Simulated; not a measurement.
# Glassy CaAl2SiO6 (130 atoms) under strain, part 4 of 4

Aim: relax glassy CaAl2SiO6 (130 atoms), then change its volume and shape to read moduli from the stress.

Kohn-Sham DFT, PBE, PAW (set soft_2), plane waves.

The cell: 26 Al, 13 Ca, 78 O and 13 Si. The quench rate of 20 K/ps is orders of magnitude faster than experiment. The starting topology of bonds comes from the classical model. The Brillouin zone is sampled at Γ only.

So far. Step 11 (Compressed by 1 % along x): The relaxation converged after 7 steps, 0.0844 eV below its start, with a largest force component of 0.049 eV/Å. Step 11 (Compressed by 1 % along x): Compressed by 1 % along x: the energy stands 0.0656 eV above that of the reference, at a pressure of 0.713 GPa.

## 12. Sheared by 2 % in xy

A shear of the relaxed cell gives the modulus that volume changes can't reach.

input.yaml reads:

```yaml
crystal:
  lattice:
    - [11.86317, 0.10671, -0.22923]
    - [0.10765, 11.95696, 0.15657]
    - [-0.22766, 0.15428, 12.10648]
  atoms:
    [... the 130 atom lines of step 4 ...]
kpoints:
  mp_grid: { grid: [1, 1, 1] }
hamiltonian:
  xc: pbe
scf:
  occupations: { method: fixed }
output:
  forces: true
  eigenvalues: true
  stress: true
relax:
  f_tol: 0.05
  max_steps: 70
```

Started as:

```console
$ dft run input.yaml --threads 4 --pin off --max-ram 8192MiB --backend cpu --events-out ev --progress --plain --runs-dir out
```

Numbers of over 12 decimals in the logs are rounded to 6 here.

Log:

```text
[...]
Crystal: 130 atoms, lattice volume = 1716.216 Å³
Basis set: ecut = 420 eV, 33539 PW (Γ), exchange–correlation on 160×160×162 points (8 copies of the dense FFT grid, shifted against one another)
Bands: 494, of which v1, the nominal top of the filled ones, is band 364 counted from 1 (363 counted from 0)
Symmetry: 1 space group operations
[...]
k-points: 1
[...]
SCF iter   1: F=—  HF=-90302.513488 eV  |F-HF|=—  |Δ(HF+E_count)|=         —  Δρ=1.91e-3  dr2=7.74e-2  ethr=1.77e-3  ⟨swp⟩=5.0  Hψ=1753  notcnv=0  defer=127
[...]
SCF iter   5: F=—  HF=-90302.532869 eV  |F-HF|=—  |Δ(HF+E_count)|=   6.79e-5  Δρ=8.69e-5  dr2=1.24e-4  ethr=5.97e-8  ⟨swp⟩=2.0  Hψ=731  notcnv=0  defer=128
SCF iter   6: F=-90302.532880 eV  HF=-90302.532888 eV  |F-HF|=8.36e-6  |Δ(HF+E_count)|=   1.92e-5  Δρ=4.09e-5  dr2=2.56e-5  ethr=8.59e-9  ⟨swp⟩=19.0  Hψ=3533  notcnv=0
SCF 1 converged in 6 iterations: F = -90302.532880 eV  dr2 = 2.56e-5
[...]
relax step   1: F+E_penalty+E_count = -90302.53287962 eV  Δ(F+E_penalty+E_count) = +0.000e0 eV  max|allowed force component| = 4.544e-1 eV/Å  Δτ_max = 0.0000 Å  (6 SCF iters, dr2 threshold 6.25e-5 eV, accepted)
[...]
relax step   2: F+E_penalty+E_count = -90302.60655149 eV  Δ(F+E_penalty+E_count) = -7.367e-2 eV  max|allowed force component| = 2.653e-1 eV/Å  Δτ_max = 0.0300 Å  (6 SCF iters, dr2 threshold 1.29e-5 eV, accepted)
[...]
relax step   3: F+E_penalty+E_count = -90302.64970965 eV  Δ(F+E_penalty+E_count) = -4.316e-2 eV  max|allowed force component| = 6.717e-2 eV/Å  Δτ_max = 0.0289 Å  (7 SCF iters, dr2 threshold 4.40e-6 eV, accepted)
relax step   4: F+E_penalty+E_count = -90302.60784684 eV  Δ(F+E_penalty+E_count) = +4.186e-2 eV  max|allowed force component| = 2.854e-1 eV/Å  Δτ_max = 0.1064 Å  (10 SCF iters, rejected (line search))
[...]
relax step   5: F+E_penalty+E_count = -90302.66254882 eV  Δ(F+E_penalty+E_count) = -1.284e-2 eV  max|allowed force component| = 4.591e-2 eV/Å  Δτ_max = 0.0498 Å  (9 SCF iters, accepted)
SCF converged after 9 iterations
Free energy (F): -90302.662549 eV
[...]
Internal energy: -90302.662549 eV  (E = F + TS)
E sigma→0 (E₀):  -90302.662549 eV
Fermi energy:    4.426546 eV
[...]
Σ components = -90302.662549   (vs F -90302.662549, Δ=0.00e0)
--- Forces (eV/Å), atoms counted from 1 ---
  atom   1  Al     0.01192866    -0.00517505     0.00539286
  atom   2  Al    -0.01152869    -0.00566190    -0.01335069
  atom   3  Al    -0.00614027     0.00893784     0.00285715
  atom   4  Al     0.00876831    -0.00327676    -0.00205784
[...]
atom 130  Si     0.01183447     0.01791330    -0.01893307
  max |Σ_I F_I| component: 2.60e-4 eV/Å
--- Stress (GPa, compression-positive) ---
        0.145682      -0.785609      -0.021651
       -0.785613       0.044590       0.046427
       -0.021652       0.046427       0.258351
  P = ⅓ Tr σ = 0.1495 GPa (1.495 kbar)
--- Band table (eV) ---
[...]
--- Relaxed structure (5 steps of the walk, 4 accepted, 0 SCFs on fresh bases) ---
  F+E_penalty+E_count = -90302.66254882 eV   max|allowed force component| = 4.591e-2 eV/Å
  atoms:
    - { symbol: Al, position: [0.772832, 0.447022, 0.078518] }
    - { symbol: Al, position: [0.439968, 0.852454, 0.484218] }
    - { symbol: Al, position: [0.343444, 0.895098, 0.114708] }
    - { symbol: Al, position: [0.236772, 0.117791, 0.257823] }
[...]
- { symbol: Si, position: [0.818547, 0.302534, 0.883173] }
```

Elapsed: 2.1 min, on 4 threads of Arm Neoverse V2, shared host; peak memory 2.5 GiB; 8.2 min of CPU time.

The relaxation converged after 5 steps, 0.130 eV below its start, with a largest force component of 0.046 eV/Å.

Sheared by 2 % in xy: the energy stands 0.0807 eV above that of the reference, at a pressure of 0.150 GPa.

## 13. Pressure against volume

Atoms are relaxed at each volume, in the scaled cell.

| volume change (%) | volume (Å³/atom) | energy change (meV/atom) | pressure (GPa) | largest move on relaxing (Å) | bonds | gap (eV) |
| --- | --- | --- | --- | --- | --- | --- |
| -10 | 11.883 | 30.28 | 7.76 | 0.92 | 256 | 4.08 |
| -6 | 12.411 | 10.81 | 4.60 | 0.83 | 247 | 3.95 |
| -3 | 12.807 | 2.81 | 2.33 | 0.21 | 242 | 3.81 |
| +0 | 13.203 | 0.00 | 0.00 | - | 241 | 3.71 |
| +3 | 13.599 | 2.01 | -1.60 | 0.45 | 238 | 3.59 |
| +6 | 13.995 | 8.05 | -3.25 | 0.54 | 238 | 3.47 |

## 14. Uniaxial strain and shear

Stress (GPa, compression positive) less that of the relaxed cell, atoms relaxed:

| strain | xx | yy | zz | xy | energy change (meV/atom) |
| --- | --- | --- | --- | --- | --- |
| stretched by 1 % along x | -1.152 | -0.463 | -0.399 | 0.087 | 0.52 |
| compressed by 1 % along x | 1.213 | 0.488 | 0.451 | -0.089 | 0.50 |
| sheared by 2 % in xy | 0.160 | 0.061 | 0.241 | -0.786 | 0.62 |

## 15. Outcome

The bulk modulus, from the slope of pressure against ln V over the three points nearest the relaxed volume, is 65.6 GPa; between neighbouring points the slope runs 73, 72, 77, 54 and 57 GPa from the smallest volume up, without a steady fall, so no pressure derivative is given. The count of bonds runs from 238 to 256 over the series, so at some points contacts cross the cutoffs. At -10 %, -6 % and +6 % some atom moved by over 0.5 Å on relaxing, so those points may sit in another local minimum. The gap goes from 4.08 eV at the smallest volume to 3.47 eV at the largest, -3.8 eV per unit of ln V by a straight line, on the run's k-points. In the Cartesian axes of the cell, finite differences give C11 = 118, C12 = 47.6, C13 = 42.5 and C66 = 39.3 GPa (the shear of 2 % is the engineering strain, εxy = 0.01). The mean of C11, C12 and C13, which equals the bulk modulus in a cubic or isotropic solid, is 69.4 GPa: it agrees with the bulk modulus within 10 %. For an isotropic solid C66 would equal (C11 − C12)/2 = 35.3 GPa; so small a sample needn't be isotropic, and C66 rests on one shear. With the bulk modulus and C66 as K and G, Young's modulus would be about 98 GPa and Poisson's ratio 0.25.

**Limits.** Strains are finite and relaxations stop at the force tolerance of the input, which can leave moduli too stiff; they are those of a static cell at zero temperature. Volumes are changed with the cell's shape held, so in an anisotropic solid the modulus lies over the one under free hydrostatic load. The program notes that the SCF threshold of the relaxations is loose for the stress.

The DFT runs together took 42 min of wall time.

[Logs are printed without paths, hosts, clocks, repeated set-up lines and the standing remarks that a program may print on its own settings, such as how far it seeks lower states.]

[Hosts, paths, dates, database ids (printed as entryN), source tags and the programs' standing remarks are cut or masked in the printed files.]
